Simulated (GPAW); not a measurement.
## CaI2 (1T monolayer): G0W0 on several meshes in GPAW

Wanted: mesh dependence and cost of G0W0 for CaI2 (1T monolayer).

Main program and level: GPAW 26.7.0; LDA and many-body steps on it, plane waves.

## 1. Set-up

The cell holds 3 atoms: 1 Ca and 2 I. Its edges and angles: a = 4.362 Å, b = 4.362 Å, c = 14.700 Å, α = 90.0°, β = 90.0°, γ = 120.0°. Vacuum lies along c.

Coordinates:

```xyz
3
Lattice="4.3625 0.0000 0.0000 -2.1812 3.7780 0.0000 0.0000 0.0000 14.7000" Properties=species:S:1:pos:R:3
Ca    0.0000    0.0000    7.3500
I     0.0000    2.5187    9.0993
I     2.1812    1.2593    5.6007
```

The structure was relaxed with LDA. The runs that relaxed it are not among those shown. Spin-orbit coupling is left out unless a step names it.

## 2. Empty states on the mesh, 6×6×1 mesh, 403 bands

This step: GPAW 26.7.0; DFT, LDA, plane waves, PAW.

The sums over transitions need many empty states on a uniform mesh; this step solves for them.

The input, run.py:

```python
import json
import numpy as np
from gpaw.mpi import world
from gpaw import GPAW

calc = GPAW('gs.gpw').fixed_density(kpts={'size': (6, 6, 1), 'gamma': True},
    parallel={'domain': 1, 'band': 1},
    txt='nscf.txt')
calc.diagonalize_full_hamiltonian(nbands=403)
calc.write('full.gpw', mode='all')
res = {}
kpts = calc.get_ibz_k_points()
res['kpts'] = kpts
res['eigenvalues'] = [calc.get_eigenvalues(kpt=k) for k in range(len(kpts))]
res['n_electrons'] = calc.get_number_of_electrons()

if world.rank == 0:
    with open('result.json', 'w') as f:
        json.dump(res, f, default=lambda x: x.tolist())
```

Command:

```
$ mpirun -n 7 gpaw python run.py
```

Numbers of over 12 decimals in the logs are rounded to 6 here.

The program printed:

```text
Diagonalizing LCAO Hamiltonian
Converting LCAO to pw mode
convergence criteria:
- Maximum integral of absolute [eigenst]ate change: 4e-08 eV^2 / valence electron
maximum number of iterations: 100

SCF iterations
|iter     |     time |      energy | eigst |  dens |
|iter:   1|  |             | +1.41 |       |
|iter:   2|  |             | +0.33 |       |
|iter:   3|  |             | -0.52 |       |
[...]
|iter:  19|  |             | -6.98 |       |
|iter:  20|  |             | -7.34 |       |
|iter:  21|  |             | -7.64c|       |
SCF steps: 21
  __  _  _
 | _ |_)|_||  |
 |__||  | ||/\| - 26.7.0

Input parameters:
  mode=PW(ecut=450.000000),
  convergence={'density': 1e-06, 'bands': -3},
  gpts=array([24, 24, 72]),
  kpts=MonkhorstPack(size=(6, 6, 1), gamma=True),
  maxiter=100,
  nbands=19,
  occupations=Occupations(name='fermi-dirac', width=0.001, fixmagmom=False),
  parallel={'domain': 1, 'band': 1},
  xc=XC(name='LDA')
Matrix size: 5277x5277
# Writing to full.gpw (mode='all')
  [... matrices ...]

timing:  # [seconds]
  Total: 143.796  # ━━━━━━━━━━━━━━━━━━━━━━━━━━━━━━━━━━━━━━━━━━━━━━━━━━━━━━━━━
```

Run time: 2.5 min. Hardware: 7 MPI ranks of Arm Neoverse V1, shared host; peak memory 13 GiB.

Numbers from this step:

```
gap                                                           : 3.588 eV
k of the valence top                                          : 0, 0, 0
k of the conduction bottom                                    : 0.5, 0.5, 0
least direct gap                                              : 4.301 eV
k points computed                                             : 7
lowest point of the top converged band, above the valence top : 79.5793 eV
```

On this mesh the gap is 3.588 eV.

## 3. 6×6×1

Now the one-shot GW correction: screening in the RPA, then the self-energy of the levels asked for.

This step: G0W0 on LDA, plane waves, PAW.

The input, run.py:

```python
import json
import numpy as np
from gpaw.mpi import world
from gpaw.response.g0w0 import G0W0

gw = G0W0('full.gpw',
    filename='gw',
    kpts=[0, 3, 6],
    bands=(10, 14),
    ecut=24,
    nbands=64,
    truncation='2D',
    integrate_gamma='sphere',
    q0_correction=True,
    frequencies={'type': 'nonlinear', 'domega0': 0.15, 'omega2': 15.0},
    eta=0.1,
    nblocksmax=True)
gw.calculate()
res = {mode: {k: v for k, v in r.items() if k != 'sigma_eskwn'}
       for mode, r in gw.all_results.items()}

if world.rank == 0:
    with open('result.json', 'w') as f:
        json.dump(res, f, default=lambda x: x.tolist())
```

Command:

```
$ mpirun -n 8 gpaw python run.py
```

The program printed:

```text
Using integrator: PointIntegrator
NonLinearFrequencyDescriptor(from 0.000 to 61.556 eV, 153 points)
Nonperiodic BCs:  [False False  True]
Using integrator: PointIntegrator
NonLinearFrequencyDescriptor(from 0.000 to 61.556 eV, 153 points)
Nonperiodic BCs:  [False False  True]
Applying analytical 2D correction to W:
    Evaluating Gamma point contribution to W on a 21x21x1 grid
  ___  _ _ _
 |   || | | |
 | | || | | |
 |__ ||_____|
 |___|

BZ k-points: Symmetries present (total): 12

  [... matrices ...]
36 k-points: 6 x 6 x 1 Monkhorst-Pack grid + [1/12,1/12,0.000000]
7 k-points in the irreducible part of the Brillouin zone
       k-points in crystal coordinates                weights
   0:     0.00000000    0.00000000    0.00000000          1/36
   1:     0.16666667    0.00000000    0.00000000          6/36
   2:     0.33333333   -0.16666667    0.00000000          6/36
   3:     0.33333333    0.00000000    0.00000000          6/36
   4:     0.33333333    0.33333333    0.00000000          2/36
   5:     0.50000000    0.33333333    0.00000000         12/36
   6:     0.50000000    0.50000000    0.00000000          3/36

Distributing spins, k-points and bands (1 x 3 x 4) over 1 process
Number of blocks: 8

Quasi particle states:
k-points (IBZ indices): [0, 3, 6]
Band range: (10, 14)
  [... matrices ...]
Computational parameters:
Plane wave cut-off: 24 eV
Number of bands: 64
Coulomb cutoff: 2D
Broadening: 0.1 eV

fxc modes: GW
Kernel: RPA
Using full-frequency real axis integration
Summing all q:

Calculating screened Coulomb potential
2D Coulomb truncation
NonLinearFrequencyDescriptor(from 0.000 to 61.556 eV, 153 points)
Removing empty qpoint cache files...

Calculating chi0 body with:
    Ground state adapter containing:
    Number of spins: 1
    Number of kpoints: 36
    Number of irreducible kpoints: 7
    Number of completely occupied states: 12
    Number of partially occupied states: 12
    Occupied states memory: 7.59375 M / cpu

    Linear response parametrization:
    q_c: [1.3877787807814457e-17, 1.3877787807814457e-17, 0.0]
    Number of frequency points: 153
    Planewave cutoff: 24.0
    Number of bands: 64
    Number of planewaves: 65
    Broadening (eta): 0.1
    comm.size: 8
    kncomm.size: 1
    blockcomm.size: 8

    Memory estimate of potentially large arrays:
        chi0_wGG: 1.232958 M / cpu
Integrating chi0 body.

Symmetries of q_c:
    Direct symmetries (Uq -> q): 12
    Indirect symmetries (TUq -> q): 0
In total 12 allowed symmetries.

  [... matrices ...]
7 groups of equivalent kpoints. 80.555556% reduction.

Integral kind: spectral function
Integrating chi0 head and wings.

Symmetries of q_c:
    Direct symmetries (Uq -> q): 12
    Indirect symmetries (TUq -> q): 0
In total 12 allowed symmetries.

  [... matrices ...]
7 groups of equivalent kpoints. 80.555556% reduction.

Integral kind: spectral function wings

Calculating chi0 body with:
    Ground state adapter containing:
    Number of spins: 1
    Number of kpoints: 36
    Number of irreducible kpoints: 7
    Number of completely occupied states: 12
    Number of partially occupied states: 12
[... the further q-points ...]

Results:
f:      Occupation numbers
eps:     KS-eigenvalues [eV]
vxc:     KS vxc [eV]
exx:     Exact exchange [eV]
sigma:   Self-energies [eV]
dsigma:  Self-energy derivatives
Z:       Renormalization factors
qp:      QP-energies [eV]

k-point 0 (0): (0.000, 0.000, 0.000)                GW
band       f     eps     vxc     exx   sigma  dsigma       Z      qp
                                                                   GW
  10   1.000  -2.663 -15.251 -17.777   1.853  -0.229   0.814  -3.211
  11   1.000  -2.663 -15.251 -17.777   1.853  -0.229   0.814  -3.211
  12   0.000   1.756 -12.129  -6.352  -2.870  -0.228   0.814   4.124
  13   0.000   1.841 -13.982  -7.090  -3.209  -0.260   0.794   4.765

k-point 1 (3): (0.333, 0.000, 0.000)                GW
band       f     eps     vxc     exx   sigma  dsigma       Z      qp
                                                                   GW
  10   1.000  -3.212 -14.614 -17.303   1.891  -0.237   0.808  -3.857
  11   1.000  -3.205 -14.412 -17.193   1.892  -0.237   0.808  -3.924
[...]
k-point 2 (6): (0.500, 0.500, 0.000)                GW
band       f     eps     vxc     exx   sigma  dsigma       Z      qp
                                                                   GW
[...]
11   1.000  -3.404 -14.455 -17.311   1.955  -0.241   0.806  -4.130
  12   0.000   0.925 -11.938  -6.291  -2.732  -0.227   0.815   3.301
  13   0.000   2.804 -13.553  -6.804  -3.225  -0.263   0.792   5.594
```

Wall time 32 s (8 MPI ranks); peak memory 2.9 GiB; 4.2 min of CPU time.

This step gave:

- G0W0 gap on the points computed: 6.512 eV
- least direct G0W0 gap on the computed points: 7.334 eV
- Z at the valence top: 0.8136
- Z at the conduction bottom: 0.8152
- starting gap on the mesh: 3.588 eV
- k of the valence top: 0, 0, 0
- k of the conduction bottom: 0.5, 0.5, 0

The gap on the mesh goes from 3.59 eV to 6.51 eV, a correction of +2.92 eV.

## 4. Empty states on the mesh, 9×9×1 mesh, 74 bands

This step: DFT, LDA, plane waves, PAW.

The input, run.py:

```python
import json
import numpy as np
from gpaw.mpi import world
from gpaw import GPAW

calc = GPAW('gs.gpw').fixed_density(kpts={'size': (9, 9, 1), 'gamma': True},
    nbands=86,
    convergence={'bands': 74},
    txt='nscf.txt')
calc.write('full.gpw', mode='all')
res = {}
kpts = calc.get_ibz_k_points()
res['kpts'] = kpts
res['eigenvalues'] = [calc.get_eigenvalues(kpt=k) for k in range(len(kpts))]
res['n_electrons'] = calc.get_number_of_electrons()

if world.rank == 0:
    with open('result.json', 'w') as f:
        json.dump(res, f, default=lambda x: x.tolist())
```

Command:

```
$ mpirun -n 8 gpaw python run.py
```

The program printed:

```text
Diagonalizing LCAO Hamiltonian
Converting LCAO to pw mode
convergence criteria:
- Maximum integral of absolute [eigenst]ate change: 4e-08 eV^2 / valence electron
maximum number of iterations: 100

SCF iterations
|iter     |     time |      energy | eigst |  dens |
|iter:   1|  |             | +3.83 |       |
|iter:   2|  |             | +2.48 |       |
|iter:   3|  |             | +1.36 |       |
[...]
|iter:  12|  |             | -6.67 |       |
|iter:  13|  |             | -7.24 |       |
|iter:  14|  |             | -7.67c|       |
SCF steps: 14
  __  _  _
 | _ |_)|_||  |
 |__||  | ||/\| - 26.7.0

Input parameters:
  mode=PW(ecut=450.000000),
  convergence={'bands': 74},
  gpts=array([24, 24, 72]),
  kpts=MonkhorstPack(size=(9, 9, 1), gamma=True),
  maxiter=100,
  nbands=86,
  occupations=Occupations(name='fermi-dirac', width=0.001, fixmagmom=False),
  parallel={},
  xc=XC(name='LDA')
# Writing to full.gpw (mode='all')
  [... matrices ...]

timing:  # [seconds]
  Total: 0.087  # ━━━━━━━━━━━━━━━━━━━━━━━━━━━━━━━━━━━━━━━━━━━━━━━━━━━━━━━━━━━
```

The job ended after 21 s (8 MPI ranks; peak memory 1.5 GiB; 2.8 min of CPU time).

This step gave:

```
gap                                                           : 3.607 eV
k of the valence top                                          : 0, 0, 0
k of the conduction bottom                                    : 0.4444, 0, 0
least direct gap                                              : 4.301 eV
k points computed                                             : 12
lowest point of the top converged band, above the valence top : 24.20 eV
```

On this mesh the gap is 3.607 eV.

## 5. 9×9×1

This step: G0W0 on LDA, plane waves, PAW.

The input, run.py:

```python
import json
import numpy as np
from gpaw.mpi import world
from gpaw.response.g0w0 import G0W0

gw = G0W0('full.gpw',
    filename='gw',
    kpts=[0, 5, 9],
    bands=(10, 14),
    ecut=24,
    nbands=64,
    truncation='2D',
    integrate_gamma='sphere',
    q0_correction=True,
    frequencies={'type': 'nonlinear', 'domega0': 0.15, 'omega2': 15.0},
    eta=0.1,
    nblocksmax=True)
gw.calculate()
res = {mode: {k: v for k, v in r.items() if k != 'sigma_eskwn'}
       for mode, r in gw.all_results.items()}

if world.rank == 0:
    with open('result.json', 'w') as f:
        json.dump(res, f, default=lambda x: x.tolist())
```

Command:

```
$ mpirun -n 8 gpaw python run.py
```

The program printed:

```text
Using integrator: PointIntegrator
NonLinearFrequencyDescriptor(from 0.000 to 61.556 eV, 153 points)
Nonperiodic BCs:  [False False  True]
Using integrator: PointIntegrator
NonLinearFrequencyDescriptor(from 0.000 to 61.556 eV, 153 points)
Nonperiodic BCs:  [False False  True]
Applying analytical 2D correction to W:
    Evaluating Gamma point contribution to W on a 15x15x1 grid
  ___  _ _ _
 |   || | | |
 | | || | | |
 |__ ||_____|
 |___|

BZ k-points: Symmetries present (total): 12

  [... matrices ...]
81 k-points: 9 x 9 x 1 Monkhorst-Pack grid
12 k-points in the irreducible part of the Brillouin zone
       k-points in crystal coordinates                weights
   0:     0.00000000    0.00000000    0.00000000          1/81
   1:     0.11111111    0.00000000    0.00000000          6/81
   2:     0.22222222   -0.11111111    0.00000000          6/81
[...]
9:     0.44444444    0.00000000    0.00000000          6/81
          ...
  11:     0.44444444    0.44444444    0.00000000          6/81

Distributing spins, k-points and bands (1 x 3 x 4) over 1 process
Number of blocks: 8

Quasi particle states:
k-points (IBZ indices): [0, 5, 9]
Band range: (10, 14)
  [... matrices ...]
Computational parameters:
Plane wave cut-off: 24 eV
Number of bands: 64
Coulomb cutoff: 2D
Broadening: 0.1 eV

fxc modes: GW
Kernel: RPA
Using full-frequency real axis integration
Summing all q:

Calculating screened Coulomb potential
2D Coulomb truncation
NonLinearFrequencyDescriptor(from 0.000 to 61.556 eV, 153 points)
Removing empty qpoint cache files...

Calculating chi0 body with:
    Ground state adapter containing:
    Number of spins: 1
    Number of kpoints: 81
    Number of irreducible kpoints: 12
    Number of completely occupied states: 12
[...]
Memory estimate of potentially large arrays:
        chi0_wGG: 1.232958 M / cpu
Integrating chi0 body.

Symmetries of q_c:
    Direct symmetries (Uq -> q): 12
    Indirect symmetries (TUq -> q): 0
In total 12 allowed symmetries.

  [... matrices ...]
12 groups of equivalent kpoints. 85.185185% reduction.

Integral kind: spectral function
Integrating chi0 head and wings.

Symmetries of q_c:
    Direct symmetries (Uq -> q): 12
    Indirect symmetries (TUq -> q): 0
In total 12 allowed symmetries.

  [... matrices ...]
12 groups of equivalent kpoints. 85.185185% reduction.

Integral kind: spectral function wings

Calculating chi0 body with:
    Ground state adapter containing:
    Number of spins: 1
    Number of kpoints: 81
    Number of irreducible kpoints: 12
    Number of completely occupied states: 12
    Number of partially occupied states: 12
    Occupied states memory: 7.59375 M / cpu

[... the further q-points ...]

Results:
f:      Occupation numbers
eps:     KS-eigenvalues [eV]
vxc:     KS vxc [eV]
exx:     Exact exchange [eV]
sigma:   Self-energies [eV]
dsigma:  Self-energy derivatives
Z:       Renormalization factors
qp:      QP-energies [eV]

k-point 0 (0): (0.000, 0.000, 0.000)                GW
band       f     eps     vxc     exx   sigma  dsigma       Z      qp
                                                                   GW
  10   1.000  -2.663 -15.251 -17.773   1.846  -0.225   0.816  -3.215
  11   1.000  -2.663 -15.251 -17.773   1.846  -0.225   0.816  -3.215
  12   0.000   1.756 -12.129  -6.356  -2.871  -0.230   0.813   4.116
[...]
k-point 1 (5): (0.333, 0.000, 0.000)                GW
band       f     eps     vxc     exx   sigma  dsigma       Z      qp
                                                                   GW
[...]
k-point 2 (9): (0.444, 0.000, 0.000)                GW
band       f     eps     vxc     exx   sigma  dsigma       Z      qp
                                                                   GW
[...]
12   0.000   0.944 -11.951  -6.289  -2.742  -0.226   0.816   3.326
  13   0.000   2.784 -13.930  -7.026  -3.279  -0.269   0.788   5.641
```

It took 79 s on 8 MPI ranks; peak memory 3.5 GiB.

This step gave:

```yaml
g0w0_gap_on_the_points_computed: 6.541 eV
least_direct_g0w0_gap_on_the_computed_points: 7.331 eV
z_at_the_valence_top: 0.8162
z_at_the_conduction_bottom: 0.8159
starting_gap_on_the_mesh: 3.607 eV
k_of_the_valence_top: 0, 0, 0
k_of_the_conduction_bottom: 0.4444, 0, 0
```

Against G0W0 in GPAW (6×6×1 mesh, 64 bands, screening to 24 eV, full frequency, Hilbert transform), the gap moves by +0.029 eV.

## 6. The runs together

Times are wall times on 8 MPI ranks of Arm Neoverse V1, shared host, good to a factor of about two.

```csv
run,mesh,bands,screening cutoff (eV),DFT gap (eV),gap on the mesh (eV),direct (eV),time
6×6×1,6×6×1,64,24,3.588,6.512,7.334,32 s
9×9×1,9×9×1,64,24,3.607,6.541,7.331,79 s
```

## 7. Summary of results

- 6×6×1: 6.512 eV
- 9×9×1: 6.541 eV
- known limits: not at the basis limit; no spin-orbit coupling

9×9×1: +0.029 eV against 6×6×1, +0.019 eV of it in the start. Bands and cutoff are finite, so the gap is not at the basis limit. The miss can reach some tenths of an eV and take either sign; the mesh is an error of its own. These stock PAW sets were not made for GW; the filled d or f shell of I lies in the frozen core, which bears on start and correction. In the G0W0 runs levels were corrected at 3 k points alone, so a gap called «on the mesh» is the least over those, and an edge elsewhere would be missed. Mesh or cutoff lie under what a gap needs, so these runs test behaviour and cost; their gaps are not to be quoted. The many-body steps are scalar-relativistic: spin-orbit coupling is not in them.

[Paths, hosts, dates, memory and timing lines, banners, echoed tables and standing remarks are left out of the program output.]

[Logs are printed without paths, hosts, clocks, repeated set-up lines and the standing remarks that a program may print on its own settings, such as how far it seeks lower states.]

[Runs of the session that timed out or met a known fault of the program may be left out.]

[Hosts, paths, dates, database ids (printed as entryN), source tags and the programs' standing remarks are cut or masked in the printed files.]
